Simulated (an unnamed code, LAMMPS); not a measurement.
# How settings change the result for glassy 83P2O5-17Al2O3 (mol %) (80 atoms), part 2 of 3

Aim: see how far forces, energy, pressure and gap of glassy 83P2O5-17Al2O3 (mol %) (80 atoms) move when the settings change, and what each change costs. A setting counts as converged where the r.m.s. difference of forces stays under 1 % of the r.m.s. force.

unnamed code; Kohn-Sham DFT, PBE, PAW (set soft_2), plane waves.

The cell: 20 P, 4 Al and 56 O. The quench rate of 6 K/ps is many orders above laboratory rates. The network of bonds at the start is that of the classical potential that made the cell. Only the Γ point is sampled in the main run, in a cell whose shortest periodic width is 10 Å.

So far. Step 4 (K-mesh 2×2×2): Forces differ from the reference by 11 meV/Å r.m.s., 0.74 % of their size, within a tolerance of 1 %; the energy by -1.4 meV/atom, the pressure by +0.039 GPa and the gap by +0.011 eV. It took 51 s and 10 cycles; the reference's time can't be set against it, since the two runs asked for unlike analyses.

## (5) Cutoff 500 eV

The basis is enlarged, to see how much basis error the reference still holds. It goes from 420 to 500 eV.

File input.yaml:

```yaml
crystal:
  lattice:
    - [10.13788, 0.0, 0.0]
    - [0.0, 10.13788, 0.0]
    - [0.0, 0.0, 10.13788]
  atoms:
    [... the 80 atom lines of step 3 ...]
kpoints:
  mp_grid: { grid: [1, 1, 1] }
hamiltonian:
  xc: pbe
scf:
  occupations: { method: fixed }
output:
  forces: true
  stress: true
  populations: true
  dos:
    method: { smearing: { sigma: 0.1 } }
    de: 0.1
    projected: { site_lists: { Al: [Al], O: [O], P: [P] } }
  eigenvalues: true
basis:
  ecutwfc: "500 eV"
```

Run with:

```bash
> dft run input.yaml --threads 8 --pin off --max-ram 15872MiB --backend cpu --events-out ev --progress --plain --runs-dir out
```

Numbers of over 12 decimals in the logs are rounded to 6 here.

What it wrote:

```text
[...]
Crystal: 80 atoms, lattice volume = 1041.937 Å³
Basis set: ecut = 500 eV, 26529 PW (Γ), exchange–correlation on 150×150×150 points (8 copies of the dense FFT grid, shifted against one another)
Bands: 304, of which v1, the nominal top of the filled ones, is band 224 counted from 1 (223 counted from 0)
Symmetry: 1 space group operations
[...]
k-points: 1
[...]
SCF iter   1: F=—  HF=-49056.023575 eV  |F-HF|=—  |Δ(HF+E_count)|=         —  Δρ=5.97e-3  dr2=4.79e-1  ethr=1.77e-3  ⟨swp⟩=6.0  Hψ=1255  notcnv=0  defer=77
[...]
SCF iter   9: F=—  HF=-49055.901335 eV  |F-HF|=—  |Δ(HF+E_count)|=   6.10e-7  Δρ=5.00e-6  dr2=2.23e-7  ethr=2.55e-10  ⟨swp⟩=3.0  Hψ=427  notcnv=0  defer=78
SCF iter  10: F=-49055.901335 eV  HF=-49055.901335 eV  |F-HF|=4.31e-9  |Δ(HF+E_count)|=   3.01e-8  Δρ=1.99e-6  dr2=3.59e-8  ethr=2.23e-11  ⟨swp⟩=21.0  Hψ=2400  notcnv=0
SCF 1 converged in 10 iterations: F = -49055.901335 eV  dr2 = 3.59e-8
[...]
SCF converged after 10 iterations
Free energy (F): -49055.901335 eV
[...]
Internal energy: -49055.901335 eV  (E = F + TS)
E sigma→0 (E₀):  -49055.901335 eV
Fermi energy:    4.421068 eV
[...]
Σ components = -49055.901335   (vs F -49055.901335, Δ=0.00e0)
--- Forces (eV/Å), atoms counted from 1 ---
  atom   1  P      1.49844887    -1.43269734     0.89148105
  atom   2  P     -0.00134407     0.74372815    -1.37856091
  atom   3  P     -3.04516884     2.24342858    -2.88590399
  atom   4  P     -0.64516384     0.77934907     1.66280822
[...]
atom  80  O      1.25545180    -0.50400145    -0.30154755
  max |Σ_I F_I| component: 5.62e-5 eV/Å
--- Stress (GPa, compression-positive) ---
        2.333728       0.682788       1.431761
        0.682790       2.623716      -1.585673
        1.431761      -1.585676      -0.536484
  P = ⅓ Tr σ = 1.4737 GPa (14.737 kbar)
--- Band table (eV) ---
[...]
--- Löwdin populations: 80 sites ---
  site symbol       q [e]
     0      P      2.7788
     1      P      2.7228
     2      P      2.7788
[...]
79      O      6.7170
  spilling = 0.017417 (of n_electrons = 448.000000)
```

The job ended after 8.1 s (8 threads of Arm Neoverse V2, shared host; peak memory 1.5 GiB; 57 s of CPU time).

Forces differ from the reference by 1.1 meV/Å r.m.s., 0.077 % of their size, well within a tolerance of 1 %; the energy by -3.7 meV/atom and the pressure by +0.024 GPa.

## (6) Support functions high

With localised support functions most steps grow linearly with size, though the diagonalisation grows faster unless the density matrix is cut; this run measures error and cost at this size. Besides, the program derives a nominal cutoff of 631 eV for this run, against the reference's 420.

This step: Kohn-Sham DFT, PBE, PAW (set soft_2), localised support functions (high) (unnamed code).

input.yaml, the sections that differ from step 5:

```yaml
scf:
  occupations: { method: fixed }
  eigensolver: { kind: { support_functions: { accuracy: high } } }
  max_iter: 150
output:
  forces: true
  stress: true
  populations: true
  dos:
    method: { smearing: { sigma: 0.08 } }
    de: 0.1
    projected: { site_lists: { Al: [Al], O: [O], P: [P] } }
  eigenvalues: true
# crystal, kpoints, hamiltonian: as in step 5
# basis: removed
```

What it wrote:

```text
Warning: scf.eigensolver.kind.support_functions: disabling space-group detection — the functions' gradient is summed over unrotated k-points, so no spatial operation reduces the k-mesh or symmetrises the density; time reversal is kept, so that k and −k are solved as one point where they differ and the mesh holds both, and exact exchange and, on two spinor components, a DFT+U term hold to it where the run has them: [...]
Warning: basis.ecutwfc = 631 eV, auto-derived: no grid that the accuracy of the support functions lays serves the files at the lower one that their records recommend; a deck with other species or settings can derive another value
settings of this run that can trade accuracy for cost: scf.eigensolver.kind.support_functions [...]
[...]
Crystal: 80 atoms, lattice volume = 1041.937 Å³
Basis set: ecut = 631 eV, 37529 PW (Γ), exchange–correlation on 216×216×216 points (8 copies of the dense FFT grid, shifted against one another)
Bands: 269, of which v1, the nominal top of the filled ones, is band 224 counted from 1 (223 counted from 0)
Symmetry: 1 space group operations
k-points: 1
[...]
SCF iter   1: F=—  HF=-49013.508888 eV  |F-HF|=—  |Δ(HF+E_count)|=         —  Δρ=1.27e-1  dr2=1.61e2  ethr=1.00e-1
[...]
SCF iter  18: F=—  HF=-49056.060974 eV  |F-HF|=—  |Δ(HF+E_count)|=   7.97e-4  Δρ=1.78e-6  dr2=2.93e-8  ethr=4.24e-12  κ⁻¹=1.5e-5(r=7)
SCF iter  19: F=-49056.061072 eV  HF=-49056.061072 eV  |F-HF|=2.91e-9  |Δ(HF+E_count)|=   9.88e-5  Δρ=7.69e-7  dr2=8.26e-9  ethr=4.24e-12
SCF 1 converged in 19 iterations: F = -49056.062625 eV  dr2 = 8.26e-9
[...]
output.dos: on the support functions the solved levels are converged up to 6.328 eV from the Fermi level, so that the curves end at 5.782 eV, below the run's highest bands: a larger scf.n_extra_bands or scf.max_iter (beside forces or a stress its default or more) can extend them
SCF converged after 19 iterations
Stability not checked: this state was not tested for a lower state beside it, because the mixer in use, unlike msr1, does not test its closes by its own steps (another_mixer; see scf.mixing.algorithm and scf.lower_state_search)
Free energy (F): -49056.062625 eV
[...]
Internal energy: -49056.062625 eV  (E = F + TS)
E sigma→0 (E₀):  -49056.062625 eV
Fermi energy:    4.420356 eV
[...]
Σ components = -49056.062625   (vs F -49056.062625, Δ=0.00e0)
--- Forces (eV/Å), atoms counted from 1 ---
  atom   1  P      1.49899551    -1.43308971     0.89181967
  atom   2  P     -0.00154834     0.74365939    -1.37859427
  atom   3  P     -3.04540506     2.24361068    -2.88601121
  atom   4  P     -0.64627225     0.77918840     1.66298528
[...]
atom  80  O      1.25482070    -0.50422273    -0.30118943
  max |Σ_I F_I| component: 3.29e-4 eV/Å
--- Stress (GPa, compression-positive) ---
        2.320692       0.682954       1.431897
        0.682956       2.610025      -1.585875
        1.431897      -1.585878      -0.550607
  P = ⅓ Tr σ = 1.4600 GPa (14.600 kbar)
--- Band table (eV) ---
[...]
--- Löwdin populations: 80 sites ---
  site symbol       q [e]
     0      P      2.7784
     1      P      2.7225
     2      P      2.7785
[...]
79      O      6.7173
  spilling = 0.017398 (of n_electrons = 448.000000)
[...]
```

It took 5.9 min on 8 threads; peak memory 11 GiB; 47 min of CPU time.

The program notes that the band table was not solved further than the SCF left it and it switched symmetry off.

Keys that differ from the reference: support_functions.accuracy = "high" and scf.max_iter = 150.

Forces differ from the reference by 0.82 meV/Å r.m.s., 0.058 % of their size, well within a tolerance of 1 %; the energy by -5.7 meV/atom. It took 5.9 min and 19 cycles; the reference's time can't be set against it, since the two runs asked for unlike analyses.

## (7) Functional revPBE

This functional strengthens the gradient correction of exchange, which tends to weaken binding against PBE.

This step: Kohn-Sham DFT, revPBE, PAW (set soft_2), plane waves (unnamed code).

Changes to input.yaml since step 6:

```diff
@@ -10,7 +10,5 @@
 hamiltonian:
-  xc: pbe
+  xc: revpbe
 scf:
   occupations: { method: fixed }
-  eigensolver: { kind: { support_functions: { accuracy: high } } }
-  max_iter: 150
 output:
```

What it wrote:

```text
[...]
Crystal: 80 atoms, lattice volume = 1041.937 Å³
Basis set: ecut = 420 eV, 20341 PW (Γ), exchange–correlation on 144×144×144 points (8 copies of the dense FFT grid, shifted against one another)
Bands: 304, of which v1, the nominal top of the filled ones, is band 224 counted from 1 (223 counted from 0)
Symmetry: 1 space group operations
[...]
k-points: 1
[...]
SCF iter   1: F=—  HF=-49181.362119 eV  |F-HF|=—  |Δ(HF+E_count)|=         —  Δρ=6.84e-3  dr2=6.12e-1  ethr=1.77e-3  ⟨swp⟩=6.0  Hψ=1255  notcnv=0  defer=77
[...]
SCF iter   9: F=—  HF=-49181.229598 eV  |F-HF|=—  |Δ(HF+E_count)|=   1.25e-6  Δρ=6.02e-6  dr2=3.04e-7  ethr=3.11e-10  ⟨swp⟩=3.0  Hψ=505  notcnv=0  defer=78
SCF iter  10: F=-49181.229598 eV  HF=-49181.229598 eV  |F-HF|=1.83e-8  |Δ(HF+E_count)|=   8.73e-8  Δρ=1.90e-6  dr2=3.29e-8  ethr=2.23e-11  ⟨swp⟩=22.0  Hψ=2396  notcnv=0
SCF 1 converged in 10 iterations: F = -49181.229598 eV  dr2 = 3.29e-8
[...]
SCF converged after 10 iterations
Free energy (F): -49181.229598 eV
[...]
Internal energy: -49181.229598 eV  (E = F + TS)
E sigma→0 (E₀):  -49181.229598 eV
Fermi energy:    4.562850 eV
[...]
Σ components = -49181.229598   (vs F -49181.229598, Δ=0.00e0)
--- Forces (eV/Å), atoms counted from 1 ---
  atom   1  P      1.52958407    -1.43750766     0.88046464
  atom   2  P      0.00722239     0.74235942    -1.38010799
  atom   3  P     -3.05319535     2.24698725    -2.90734071
  atom   4  P     -0.63847429     0.79125558     1.66372165
[...]
atom  80  O      1.29959647    -0.51038108    -0.29670664
  max |Σ_I F_I| component: 9.37e-5 eV/Å
--- Stress (GPa, compression-positive) ---
        4.830979       0.702899       1.416122
        0.702901       5.132530      -1.601375
        1.416122      -1.601378       1.891803
  P = ⅓ Tr σ = 3.9518 GPa (39.518 kbar)
--- Band table (eV) ---
[...]
--- Löwdin populations: 80 sites ---
  site symbol       q [e]
     0      P      2.7687
     1      P      2.7129
     2      P      2.7694
[...]
79      O      6.7219
  spilling = 0.017354 (of n_electrons = 448.000000)
```

The job ended after 6.6 s (8 threads; peak memory 1.2 GiB; 46 s of CPU time).

Forces differ from the reference by 48 meV/Å r.m.s., 3.4 % of their size; the pressure by +2.5 GPa and the gap by +0.015 eV.

## (8) Another try, on a changed input

The input is spoilt on purpose; the run shows how that looks.

This step: Kohn-Sham DFT, PBE, PAW (set soft_2), localised support functions (medium) (unnamed code).

input.yaml, the sections that differ from step 7:

```yaml
hamiltonian:
  xc: pbe
scf:
  occupations: { method: fixed }
  eigensolver: { kind: { support_functions: { accuracy: medium, radius: 2.0 } } }
  max_iter: 50
output:
  forces: true
# crystal, kpoints: as in step 7
```

What it wrote:

```text
Warning: scf.eigensolver.kind.support_functions: disabling space-group detection — the functions' gradient is summed over unrotated k-points, so no spatial operation reduces the k-mesh or symmetrises the density; time reversal is kept, so that k and −k are solved as one point where they differ and the mesh holds both, and exact exchange and, on two spinor components, a DFT+U term hold to it where the run has them: [...]
Warning: basis.ecutwfc = 464 eV, auto-derived: no grid that the accuracy of the support functions lays serves the files at the lower one that their records recommend; a deck with other species or settings can derive another value
settings of this run that can trade accuracy for cost: scf.eigensolver.kind.support_functions [...]
Engine: dft, aarch64-unknown-linux-gnu
Pseudopotentials: kind: paw
Pseudopotential: P, paw, valence charge 5, recommended cutoff 420 eV (normal), P.paw
Pseudopotential: Al, paw, valence charge 3, recommended cutoff 420 eV (normal), Al.paw
Pseudopotential: O, paw, valence charge 6, recommended cutoff 420 eV (normal), O.paw
[... 5 lines on functional and potentials left out ...]
Error: SCF: the radius of support functions is under 3.46 Å, the least for these sites at the functions' level (scf.eigensolver.kind.support_functions.accuracy). Use scf.eigensolver.kind: auto, or type scf.eigensolver.kind.support_functions.radius at least as long, [...]
```

Elapsed: 2.3 s, on 8 threads; peak memory 0.26 GiB.

The program refuses radii under 3.46 Å for these atoms at this level.

## (9) The ladder side by side

Differences are against the plane-wave reference (Kohn-Sham DFT, PBE, PAW (set soft_2), plane waves), whose r.m.s. force component is 1.43 eV/Å. Energies are set beside the reference only for runs with its functional, potentials and electron count. The program adds a Pulay correction for the finite basis to its stress, so pressure follows the cutoff otherwise than in a code without one. Times are for 8 threads of Arm Neoverse V2, shared host. The reference's time includes ELF and grids, which some other runs skip.

```csv
run,"Δ force, r.m.s. (meV/Å)",share of r.m.s. force (%),Δ energy (meV/atom),Δ pressure (GPa),Δ gap (eV),cycles,time,host memory (GiB)
reference,-,-,-,-,-,10,7.3 s,1.2
k-mesh 2×2×2,10.7,0.745,-1.39,0.0392,0.0111,10,51 s,10
cutoff 500 eV,1.10,0.0768,-3.71,0.0242,0.0011,10,8.1 s,1.5
support functions high,0.824,0.0575,-5.73,0.0106,6.0e-4,19,5.9 min,11
functional revPBE,48.3,3.37,-,2.50,0.015,10,6.6 s,1.2
```

## (10) The reference in detail

With the settings judged, the reference run is read for its physics.

Neighbours are counted within 2.11 Å (O-P), 2.49 Å (O-Al).

Length of the force by element and coordination:

```csv
element,coordination,atoms,mean length of the force (eV/Å),spread,least,most
Al,all,4,2.24,0.507,1.75,3.08
Al,4,1,1.75,0,1.75,1.75
Al,5,3,2.41,0.486,1.94,3.08
O,all,56,1.76,0.856,0.337,5.02
O,1,7,1.28,0.421,0.699,2.11
O,2,49,1.83,0.880,0.337,5.02
P,all,20,3.30,1.40,0.749,6.49
P,4,14,3.38,1.59,0.749,6.49
P,5,6,3.14,0.799,1.95,4.22
```

Löwdin charges by element and coordination (they lack the spilled electrons, 0.097 e an atom on average):

```csv
element,coordination,atoms,mean charge (e),spread,least,most
Al,all,4,1.40,0.0291,1.37,1.44
Al,4,1,1.44,0,1.44,1.44
Al,5,3,1.38,0.0106,1.37,1.39
O,all,56,-0.762,0.0522,-0.898,-0.683
O,1,7,-0.860,0.0356,-0.898,-0.794
O,2,49,-0.748,0.0372,-0.839,-0.683
P,all,20,2.24,0.0421,2.13,2.32
P,4,14,2.26,0.0367,2.20,2.32
P,5,6,2.22,0.0406,2.13,2.25
```

States in the cell by windows of 1 eV, zero at the Fermi level; the larger projections on atomic orbitals stand beside the total:

```csv
from (eV),to (eV),total,O p,P p,O s
-10,-9,12.5,8.8,1.6,0.8
-9,-8,17.4,12.5,2.1,1.3
-8,-7,22.1,17.3,2.1,1.4
-7,-6,35.7,30.5,2.1,1.6
-6,-5,40.5,35.6,2.0,1.5
-5,-4,38.7,34.8,1.4,1.3
-4,-3,49.7,46.0,1.2,1.1
-3,-2,32.9,30.9,0.7,0.5
-2,-1,25.2,23.7,0.7,0.2
-1,0,10.3,9.8,0.2,0.1
0,1,1.1,1.1,0.0,0.0
1,2,2.0,0.3,0.2,0.5
2,3,6.1,1.0,1.3,1.1
3,4,6.0,0.9,1.8,1.0
4,5,11.6,1.5,3.8,1.8
```

With fixed occupations the program's Fermi level is the highest filled level; weight inside the gap is the broadening of levels at its edges.

Between -26 and -10 eV lie 162 more states.

The levels nearest the highest filled one (over half full), pooled over k-points and spins:

```csv
level less the highest filled one (eV),occupation
-1.01,2
-0.996,2
-0.861,2
-0.549,2
-0.425,2
0,2
1.35,0
2.31,0
2.49,0
2.84,0
3.09,0
3.70,0
```

Valence density in the ab plane at fractional z = 0.708, with atoms of P and Al and O within 0.2 Å of it. It is the smooth field of the valence electrons, not physical close to the nuclei.

Ten steps, logarithmic in the rise over the least value, from '0' (0.0 e/Å³) to '9' (7.0 e/Å³), each cell a mean:
```
0000000024788631134444566531
0000000013565420011112467641
0000000023443210000001345431
0000000135653210000000122210
0000000257875210000000011100
0000001369996200000000112110
0000011357874200012222233210
0000012245542100135654444321
0000012344321001268986434421
0000013566420001369986424421
0000025898520000246765456531
1000126899620000123333578852
1122235787420000001112589973
3456544554310000000001478864
5689864444321000000000246654
5799864566653100000000124433
5677643579974210000000023432
3333222469974211110000134554
2111001246653211111001257864
2100000012332111122111379984
1000000001122211244443468874
0000000002355422368865456642
0000000014688632479986444421
0000000025899742368875455431
```
Columns run along a (10.1 Å), rows up along b (10.1 Å). Atoms in or near the plane, at fractional coordinates: P at (0.82, 0.61), P at (0.95, 0.32), Al at (0.52, 0.16), O at (0.11, 0.36), O at (0.67, 0.05), O at (0.89, 0.17), O at (0.29, 0.52), O at (0.68, 0.61), O at (0.41, 0.01), O at (0.35, 0.28), O at (0.87, 0.47), O at (0.36, 0.76).

(Part 2 of 3 ends here.)

[Logs are printed without paths, hosts, clocks, repeated set-up lines and the standing remarks that a program may print on its own settings, such as how far it seeks lower states.]

[Hosts, paths, dates, database ids (printed as entryN), source tags and the programs' standing remarks are cut or masked in the printed files.]
